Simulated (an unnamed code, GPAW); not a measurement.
**1T-TaSeTe monolayer: simulated STM images**

Wanted: filled- and empty-state images of 1T-TaSeTe monolayer, with its work function.

Method: unnamed-code plane waves; layer without images along its normal, relaxation of atoms and in-plane cell, in the first sound run; inputs show where later runs differ, in GPAW 26.7.0 and the unnamed code.

## 1. Set-up

The cell holds 3 atoms: 1 Te, 1 Ta and 1 Se. Its edges and angles: a = 3.828 Å, b = 3.828 Å, c = 21.561 Å, α = 90.0°, β = 90.0°, γ = 120.0°. Vacuum lies along c.

## 2. Relaxing the atoms

Forces are removed first; all later runs use this geometry.

The input, input.yaml:

```yaml
crystal:
  lattice:
    - [3.827645, 0.0, 0.0]
    - [-1.9138225, 3.3148378067, 0.0]
    - [0.0, 0.0, 21.5605983637]
  atoms:
    - { symbol: Te, position: [0.6666666667, 0.3333333333, 0.4174281181] }
    - { symbol: Ta, position: [0.0, 0.0, 0.5066589698], spin: 1.0 }
    - { symbol: Se, position: [0.3333333333, 0.6666666667, 0.5825718819] }
  periodic: [true, true, false]
magnetization:
  spin_polarized: true
kpoints:
  mp_grid: { grid: [9, 9, 1] }
hamiltonian:
  xc: pbe
scf:
  occupations: { method: fermi_dirac, width: 0.05 }
relax:
  f_tol: 0.01
  max_steps: 90
  cell: {}
```

Command:

```bash
$ dft run input.yaml --threads 4 --pin off --max-ram 8192MiB --backend cpu --events-out ev --progress --plain --runs-dir out
```

Numbers of over 12 decimals in the logs are rounded to 6 here.

What it wrote:

```text
Warning: crystal.periodic: the lattice vector that does not repeat stood 0.000° off the slab's normal, 21.561 Å along it as the deck builds it. The run solves the slab on a vector along the normal, 30.921 Å long, with every atom where it was (on the deck's vector they left 18.00 Å outside them, and the widest stretch free of ions among them is 1.92 Å). A fractional position that the run reports is one of the run's ce [...]
crystal.periodic: the lattice vector that does not repeat stood 0.000° off the slab's normal, 21.561 Å along it as the deck builds it. The run solves the slab on a vector along the normal, 30.921 Å long, with every atom where it was (on the deck's vector they left 18.00 Å outside them, and the widest stretch free of ions among them is 1.92 Å). A fractional position that the run reports is one of the run's cell, which [...]
Engine: dft, x86_64-unknown-linux-gnu
Pseudopotentials: kind: paw
Pseudopotential: Te, paw, valence charge 16, recommended cutoff 420 eV (normal), Te.paw
Pseudopotential: Ta, paw, valence charge 13, recommended cutoff 420 eV (normal), Ta.paw
Pseudopotential: Se, paw, valence charge 16, recommended cutoff 420 eV (normal), Se.paw
Functional definition: PBE
  parameter kappa = 0.804
  parameter beta = 0.066725
  exchange = pbe_x(kappa = kappa, mu = beta*pi^2/3)
  correlation = pbe_c(beta = beta)
Crystal: 3 atoms, lattice volume = 392.329 Å³
Basis set: ecut = 420 eV, 7675 PW (Γ), exchange–correlation on 54×54×432 points (8 copies of the dense FFT grid, shifted against one another)
Bands: 28, of which v1, the nominal top of the filled ones, is band 23 counted from 1 (22 counted from 0)
Symmetry: 6 space group operations
Space group: P3m1 (ITA 156), of the structure as read, at distance tolerance 7.3e-5 Å
Magnetic group: BNS 156.49 (UNI 1279), of the structure as read, at distance tolerance 7.3e-5 Å
k-points: 12 of 81 (time reversal used)
Non-local potential: Te, projectors of the file, l = 0: 2, l = 1: 2, l = 2: 2, l = 3: 2
Non-local potential: Ta, projectors of the file, l = 0: 3, l = 1: 2, l = 2: 2, l = 3: 1
Non-local potential: Se, projectors of the file, l = 0: 2, l = 1: 2, l = 2: 3, l = 3: 1
PAW form: soft (Blöchl's): semilocal exchange-correlation on the pseudo side does not see the compensation charge
PAW one-centre angular grid: Te, 590 points (default); XC on 64 Gauss nodes
PAW one-centre angular grid: Ta, 590 points (default); XC on 64 Gauss nodes
PAW one-centre angular grid: Se, 590 points (default); XC on 64 Gauss nodes
Initial density: superposition of atomic densities (neutral atoms: chi_scale 0, normalization atom)
Starting moments: Σ|m| = 1 μB on 1 of 3 sites
Initial wavefunctions: pseudopotential atomic-orbital guess
Functional: x = pbe(κ = 0.804, μ = 0.219515), c = pbe(β = 0.066725)
SCF iter   1: F=—  HF=-22382.771368 eV  |F-HF|=—  |Δ(HF+E_count)|=         —  Δρ=8.64e-3 (↑8.64e-3 ↓6.94e-3)  dr2=1.43e0  dr2_m=2.39e-2  M=0.593 μB ∫|m|=0.788 μB  β_m=0.30  ethr=3.10e-3  ⟨swp⟩=14.0  Hψ=4335  notcnv=0
Mixer restart at iter 1: flushing history
preconditioner: auto → Resta (q_TF=auto, 1.902 Å⁻¹)  ε∞=2.0  [insulator: Δε(μ)=0.155 eV  Ē_g=7.615 eV  σ=0.050 eV  W_gap=0.60  n_scr=24 (ndim 8)  ℏωp=7.7 eV  f_vac=0.753  D(μ)=1.29/eV (n_scr^D=6)  ε∞_Penn≈2.0  vacuum switching on, ρ_ref=4.2e-3 e/Å³]
spin=Collinear: Resta preconditioning applied to the charge; magnetization (m = ρ↑ − ρ↓) channel mixes plain (no charge-response kernel on spin).
SCF iter   2: F=—  HF=-22382.536955 eV  |F-HF|=—  |Δ(HF+E_count)|=   2.34e-1  Δρ=5.06e-3 (↑5.06e-3 ↓4.40e-3)  dr2=4.19e-1  dr2_m=1.20e-2  M=0.578 μB ∫|m|=0.765 μB  β_m=0.39  ethr=3.10e-3  ⟨swp⟩=3.3  Hψ=1262  notcnv=0  defer=7
preconditioner: auto → LDOS  [metal: Δε(μ)=0.070 eV  Ē_g=7.434 eV  σ=0.050 eV  W_gap=0.33  n_scr=24 (ndim 8)  ℏωp=7.7 eV  f_vac=0.754  D(μ)=1.39/eV (n_scr^D=6)]
spin=Collinear: LDOS preconditioning applied to the charge; magnetization (m = ρ↑ − ρ↓) channel mixes plain (no charge-response kernel on spin).
SCF iter   3: F=—  HF=-22382.478139 eV  |F-HF|=—  |Δ(HF+E_count)|=   5.88e-2  Δρ=3.27e-3 (↑3.27e-3 ↓2.72e-3)  dr2=1.20e-1  dr2_m=5.76e-3  M=0.552 μB ∫|m|=0.730 μB  β_m=0.62  ethr=9.30e-4  ⟨swp⟩=2.5  Hψ=1010  notcnv=0  defer=7
SCF iter   4: F=—  HF=-22382.481565 eV  |F-HF|=—  |Δ(HF+E_count)|=         —  Δρ=1.18e-3 (↑1.18e-3 ↓1.16e-3)  dr2=7.11e-3  dr2_m=3.84e-3  M=0.436 μB ∫|m|=0.556 μB  β_m=0.62  ethr=2.66e-4  ⟨swp⟩=4.0  Hψ=1315  notcnv=0  defer=7
SCF iter   5: F=—  HF=-22382.481293 eV  |F-HF|=—  |Δ(HF+E_count)|=   2.71e-4  Δρ=6.01e-4 (↑6.01e-4 ↓5.94e-4)  dr2=3.22e-4  dr2_m=1.18e-3  M=0.411 μB ∫|m|=0.511 μB  β_m=0.81  ethr=1.58e-5  ⟨swp⟩=3.3  Hψ=1362  notcnv=0  defer=7
SCF iter   6: F=—  HF=-22382.482427 eV  |F-HF|=—  |Δ(HF+E_count)|=   1.13e-3  Δρ=3.24e-4 (↑3.03e-4 ↓3.24e-4)  dr2=3.55e-4  dr2_m=3.33e-4  M=0.373 μB ∫|m|=0.448 μB  β_m=0.90  ethr=7.15e-7  ⟨swp⟩=3.1  Hψ=1503  notcnv=0  defer=7
SCF iter   7: F=—  HF=-22382.482854 eV  |F-HF|=—  |Δ(HF+E_count)|=   4.27e-4  Δρ=1.86e-4 (↑1.86e-4 ↓1.86e-4)  dr2=3.69e-5  dr2_m=1.18e-4  M=0.333 μB ∫|m|=0.391 μB  β_m=0.95  ethr=7.15e-7  ⟨swp⟩=3.0  Hψ=1338  notcnv=0  defer=7
SCF iter   8: F=—  HF=-22382.483129 eV  |F-HF|=—  |Δ(HF+E_count)|=   2.74e-4  Δρ=1.03e-4 (↑1.03e-4 ↓8.28e-5)  dr2=4.44e-5  dr2_m=2.37e-5  M=0.282 μB ∫|m|=0.323 μB  β_m=0.94  ethr=8.21e-8  ⟨swp⟩=4.1  Hψ=1653  notcnv=0  defer=6
SCF iter   9: F=—  HF=-22382.483187 eV  |F-HF|=—  |Δ(HF+E_count)|=   5.84e-5  Δρ=3.73e-5 (↑3.49e-5 ↓3.73e-5)  dr2=8.90e-6  dr2_m=3.49e-6  M=0.235 μB ∫|m|=0.266 μB  β_m=0.96  ethr=8.21e-8  ⟨swp⟩=3.5  Hψ=1605  notcnv=0  defer=5
SCF iter  10: F=—  HF=-22382.483192 eV  |F-HF|=—  |Δ(HF+E_count)|=   4.74e-6  Δρ=1.19e-5 (↑1.19e-5 ↓8.55e-6)  dr2=1.52e-6  dr2_m=1.67e-7  M=0.225 μB ∫|m|=0.256 μB  β_m=0.90  ethr=1.98e-8  ⟨swp⟩=3.1  Hψ=1478  notcnv=0  defer=4
SCF iter  11: F=—  HF=-22382.483192 eV  |F-HF|=—  |Δ(HF+E_count)|=   3.29e-8  Δρ=2.94e-6 (↑2.94e-6 ↓2.46e-6)  dr2=8.86e-8  dr2_m=1.89e-8  M=0.225 μB ∫|m|=0.257 μB  β_m=0.90  ethr=3.38e-9  ⟨swp⟩=3.0  Hψ=1395  notcnv=0  defer=4
SCF iter  12: F=—  HF=-22382.483192 eV  |F-HF|=—  |Δ(HF+E_count)|=   9.19e-8  Δρ=9.78e-7 (↑9.78e-7 ↓7.77e-7)  dr2=1.16e-8  dr2_m=1.14e-9  M=0.226 μB ∫|m|=0.257 μB  β_m=0.80  ethr=1.97e-10  ⟨swp⟩=3.1  Hψ=1446  notcnv=0  defer=4
SCF iter  13: F=—  HF=-22382.483192 eV  |F-HF|=—  |Δ(HF+E_count)|=  8.04e-10  Δρ=2.64e-7 (↑2.56e-7 ↓2.64e-7)  dr2=9.20e-10  dr2_m=1.30e-10  M=0.226 μB ∫|m|=0.257 μB  β_m=0.76  ethr=2.58e-11  ⟨swp⟩=3.0  Hψ=1428  notcnv=0  defer=4
[...]
SCF iter   9: F=-22382.884327 eV  HF=-22382.884327 eV  |F-HF|=8.41e-9  |Δ(HF+E_count)|=   1.86e-7  Δρ=9.25e-7 (↑9.25e-7 ↓7.94e-7)  dr2=1.38e-8  dr2_m=9.60e-11  M=-0.000 μB ∫|m|=0.000 μB  ethr=2.89e-10  ⟨swp⟩=3.2  Hψ=2627  notcnv=0
WARN: the starting moments were not kept: the SCF closed with an absolute magnetisation of 1.4e-4 μB, where they sum to 1 μB in size (1 site). That is at most 0.1 of that sum. Measured as dr2_m measures the in/out step, that magnetisation stands 2.6e-9 eV from none, at or under the dr2_threshold of 3.0e-7 eV: it is no larger than a step whose dr2_m would equal this threshold. The system may hold no moment; this SCF s [...]
SCF 3 converged in 9 iterations: F = -22382.884327 eV  dr2 = 1.38e-8
relax step   3: F+E_penalty+E_count = -22382.88432694 eV  Δ(F+E_penalty+E_count) = -1.489e-1 eV  max|allowed force component| = 1.219e-1 eV/Å  Δτ_max = 0.1146 Å  P = -1.464 N/m  Ω = 359.644 Å³  energy of the carried Pulay correction = +1.081e-3 eV  fix = [c, alpha, beta]  reactions: c -0.000 N/m  (9 SCF iters, dr2 threshold 3.00e-7 eV, accepted)
[...]
relax step   4: F+E_penalty+E_count = -22382.90236962 eV  Δ(F+E_penalty+E_count) = -1.804e-2 eV  max|allowed force component| = 8.171e-2 eV/Å  Δτ_max = 0.0483 Å  P = +0.505 N/m  Ω = 341.761 Å³  energy of the carried Pulay correction = +1.713e-3 eV  fix = [c, alpha, beta]  reactions: c +0.000 N/m  (9 SCF iters, dr2 threshold 3.00e-7 eV, accepted)
[...]
relax step   5: F+E_penalty+E_count = -22382.90545834 eV  Δ(F+E_penalty+E_count) = -3.089e-3 eV  max|allowed force component| = 6.059e-3 eV/Å  Δτ_max = 0.0163 Å  P = -0.038 N/m  Ω = 346.836 Å³  energy of the carried Pulay correction = +1.531e-3 eV  fix = [c, alpha, beta]  reactions: c -0.000 N/m  (9 SCF iters, dr2 threshold 3.00e-7 eV, accepted)
Basis set: ecut = 420 eV, 6691 PW (Γ), exchange–correlation on 50×50×432 points (8 copies of the dense FFT grid, shifted against one another)
Initial wavefunctions: pseudopotential atomic-orbital guess (no wavefunctions were taken with the density)
iter 1 solved again at ethr=6.78e-7 eV; its pass at ethr=3.10e-3 eV (dr2=3.05e-4 eV) is discarded
SCF iter   1: F=—  HF=-22382.904187 eV  |F-HF|=—  |Δ(HF+E_count)|=         —  Δρ=2.40e-5 (↑2.40e-5 ↓2.40e-5)  dr2=9.92e-7  dr2_m=3.10e-11  M=-0.000 μB ∫|m|=0.000 μB  β_m=0.65  ethr=6.78e-7  ⟨swp⟩=6.8  Hψ=7073  notcnv=0
preconditioner: auto → LDOS  [metal: Δε(μ)=0.072 eV  Ē_g=8.021 eV  σ=0.050 eV  W_gap=0.32  n_scr=14 (ndim 8)  ℏωp=8.2 eV  f_vac=0.761  D(μ)=2.84/eV (n_scr^D=10)]
spin=Collinear: LDOS preconditioning applied to the charge; magnetization (m = ρ↑ − ρ↓) channel mixes plain (no charge-response kernel on spin).
SCF iter   2: F=—  HF=-22382.904271 eV  |F-HF|=—  |Δ(HF+E_count)|=   8.47e-5  Δρ=8.49e-6 (↑8.48e-6 ↓8.49e-6)  dr2=2.18e-7  dr2_m=2.05e-11  M=-0.000 μB ∫|m|=0.000 μB  β_m=0.51  ethr=2.20e-9  ⟨swp⟩=4.4  Hψ=1812  notcnv=0
SCF iter   3: F=—  HF=-22382.904272 eV  |F-HF|=—  |Δ(HF+E_count)|=   2.27e-7  Δρ=3.48e-6 (↑3.48e-6 ↓3.48e-6)  dr2=2.21e-8  dr2_m=1.38e-11  M=-0.000 μB ∫|m|=0.000 μB  β_m=0.59  ethr=4.83e-10  ⟨swp⟩=2.7  Hψ=1258  notcnv=0
SCF iter   4: F=—  HF=-22382.904272 eV  |F-HF|=—  |Δ(HF+E_count)|=   7.34e-8  Δρ=4.77e-7 (↑4.75e-7 ↓4.77e-7)  dr2=1.27e-9  dr2_m=8.63e-12  M=-0.000 μB ∫|m|=0.000 μB  β_m=0.66  ethr=4.92e-11  ⟨swp⟩=3.3  Hψ=1427  notcnv=0
SCF iter   5: F=—  HF=-22382.904272 eV  |F-HF|=—  |Δ(HF+E_count)|=   3.56e-9  Δρ=1.11e-7 (↑1.04e-7 ↓1.11e-7)  dr2=9.05e-11  dr2_m=5.28e-12  M=-0.000 μB ∫|m|=0.000 μB  β_m=0.67  ethr=2.82e-12  ⟨swp⟩=3.1  Hψ=1422  notcnv=0
SCF iter   6: F=—  HF=-22382.904272 eV  |F-HF|=—  |Δ(HF+E_count)|=  9.79e-10  Δρ=4.03e-8 (↑3.51e-8 ↓4.03e-8)  dr2=1.09e-11  dr2_m=3.19e-12  M=-0.000 μB ∫|m|=0.000 μB  β_m=0.70  ethr=1.00e-12  ⟨swp⟩=2.3  Hψ=982  notcnv=0
SCF iter   7: F=-22382.904272 eV  HF=-22382.904272 eV  |F-HF|=1.09e-11  |Δ(HF+E_count)|=  1.56e-10  Δρ=1.95e-8 (↑1.44e-8 ↓1.95e-8)  dr2=1.28e-12  dr2_m=7.90e-13  M=-0.000 μB ∫|m|=0.000 μB  ethr=1.00e-12  ⟨swp⟩=8.8  Hψ=4030  notcnv=0
the starting moments were not kept: the SCF closed with an absolute magnetisation of 1.0e-5 μB, where they sum to 1 μB in size (1 site). That is at most 0.1 of that sum. Measured as dr2_m measures the in/out step, that magnetisation stands 1.5e-11 eV from none, at or under the dr2_threshold of 1.6e-11 eV: it is no larger than a step whose dr2_m would equal this threshold.
SCF 6 converged in 7 iterations: F = -22382.904272 eV  dr2 = 1.28e-12
relax step   6: F+E_penalty+E_count = -22382.90427180 eV  Δ(F+E_penalty+E_count) = +1.187e-3 eV  max|allowed force component| = 5.706e-3 eV/Å  Δτ_max = 0.0000 Å  P = -0.047 N/m  Ω = 346.836 Å³  fix = [c, alpha, beta]  reactions: c -0.000 N/m  stress off target by 4.71e-2 N/m on what of the cell is left free  SCF on the basis re-selected at this cell (its energy is not comparable with the rows above)  (7 SCF iters)
basis re-selected at this cell: Δ(F+E_penalty+E_count) = +1.187e-3 eV, ΔP = -0.009 N/m vs the last step (what re-selecting the basis moved, of the pressure what is left beyond the Pulay correction that the steps carried, after the strain that the cell walked since its last selection, with what the two solves' SCF thresholds leave and, on support functions, any second-order correction that the steps lacked; it is no measure of the basis error at this ecutwfc). The dense FFT grid was sized anew with the basis: this SCF ran on 25×25×216 points, the steps before it on 27×27×216, so part of this shift can come from that change (see relax.cell in the input reference). [rest of the remark cut]
SCF converged after 7 iterations
Magnetization: -0.0000 μB (22.5000 up, 22.5000 down)
Absolute magnetization: 0.0000 μB (∫|ρ↑−ρ↓|, with the PAW one-centre terms)
Spin contamination: 0.0000 ħ² per cell (⟨S²⟩ above its minimum at these occupations)
Per-site moments (μB) at R_I (Å): [(1.7267485415874515e-7, 1.160972), (-5.493553899130201e-6, 1.076289), (-2.2392364448264315e-7, 1.076289)]
Free energy (F): -22382.904272 eV
Harris-Foulkes:  -22382.904272 eV  (|F-HF|=1.09e-11)
Internal energy: -22382.881845 eV  (E = F + TS)
E sigma→0 (E₀):  -22382.893059 eV
Entropy (-TS):   -0.022426 eV (-7.475 meV/atom)
Fermi energy:    -4.475729 eV
--- Per-component energies (eV) ---
  E_band       = -1486.895816
  E_kinetic    = 664.220353
  E_local      = -101362.449029  (includes V_loc(G=0)·N_el)
  E_nonlocal   = -891.771547
  E_hartree    = 50391.726185
  E_xc         = -446.726991
  E_vxc        = -406.042773  (∫ρ·V_xc dr)
  E_paw        = -14970.376600  (= ΣΔE_a)
  E_vpaw       = -274.304578  (= ΣTr[D̂ρ^β])
  E_aug_tail   = -0.000618  (compensation charges beyond the density's cutoff)
  E_ewald      = 44232.496401
  E_smearing   = -0.022426  (= −TS)
  E_closure    = 0.000000  (closes the sum)
  Σ components = -22382.904272   (vs F -22382.904272, Δ=0.00e0)
--- Forces (eV/Å), atoms counted from 1 ---
  atom   1  Te    -0.00000000    -0.00000000     0.00563799
  atom   2  Ta     0.00000000     0.00000000    -0.00570565
  atom   3  Se     0.00000000     0.00000000     0.00006782
  max |Σ_I F_I| component: 1.52e-7 eV/Å
--- 2D stress c σ (N/m, compression-positive) ---
       -0.047104       0.000000       0.000000
        0.000000      -0.047104       0.000000
        0.000000       0.000000      -0.000000
  P = ½ c Tr σ = -0.0471 N/m
--- Relaxed structure (5 steps of the walk, 5 accepted, 1 SCFs on fresh bases) ---
  F+E_penalty+E_count = -22382.90427180 eV   max|allowed force component| = 5.706e-3 eV/Å   (the final SCF, on the basis selected at the relaxed cell)
  cell:  # Å, volume = 346.8362 Å³
    - [3.598892, 0.0, 0]
    - [-1.799446, 3.116732, 0]
    - [0, 0, 30.921197]
  atoms:
    - { symbol: Te, position: [0.666667, 0.333333, 0.292243] }
    - { symbol: Ta, position: [3.203101235752051e-19, 0, 0.353638] }
    - { symbol: Se, position: [0.333333, 0.666667, 0.404675] }
```

It took 31 s on 4 threads of AMD EPYC 9R14 (Zen 4), shared host; peak memory 0.91 GiB; 1.9 min of CPU time.

Relaxation path:

| step | energy less that of the first step (eV) | largest force component (eV/Å) | volume (Å³) |
| --- | --- | --- | --- |
| 1 | 0.0000 | 1.4967 | 392.33 |
| 2 | -0.2522 | 0.8019 | 380.63 |
| 3 | -0.4011 | 0.1219 | 359.64 |
| 4 | -0.4192 | 0.0817 | 341.76 |
| 5 | -0.4223 | 0.0061 | 346.84 |
| 6* | -0.4211 | 0.0057 | 346.84 |

Relaxation steps marked * repeat the geometry before them on a plane-wave basis chosen anew for their cell, so energy and pressure can jump there.

Forces are held to the 6 operations that the run works with; a distortion that breaks them can't arise in this run.

| cell as run | before | after | change |
| --- | --- | --- | --- |
| a (Å) | 3.828 | 3.599 | -6.0 % |
| b (Å) | 3.828 | 3.599 | -6.0 % |

The atoms that moved most (Å, along periodic axes as changes of fractional coordinates times the final cell, across vacuum about the mean position):

| atom | dx | dy | dz | length |
| --- | --- | --- | --- | --- |
| Se3 | 0.000 | 0.000 | -0.048 | 0.048 |
| Te1 | 0.000 | 0.000 | 0.037 | 0.037 |
| Ta2 | 0.000 | 0.000 | 0.011 | 0.011 |

The relaxed structure:

```xyz
3
Lattice="3.5989 0.0000 0.0000 -1.7994 3.1167 0.0000 0.0000 0.0000 30.9212" Properties=species:S:1:pos:R:3
Te    1.7994    1.0389    9.0365
Ta    0.0000    0.0000   10.9349
Se    0.0000    2.0778   12.5130
```

Numbers from this step:

- free energy: -22382.9043 eV
- smearing term TS: 0.02243 eV
- symmetry operations: 6

The relaxation lowered the energy of the cell by 0.421 eV.

[end of part 1 of 3]

[Logs are printed without paths, hosts, clocks, repeated set-up lines and the standing remarks that a program may print on its own settings, such as how far it seeks lower states.]

[Hosts, paths, dates, database ids (printed as entryN), source tags and the programs' standing remarks are cut or masked in the printed files.]
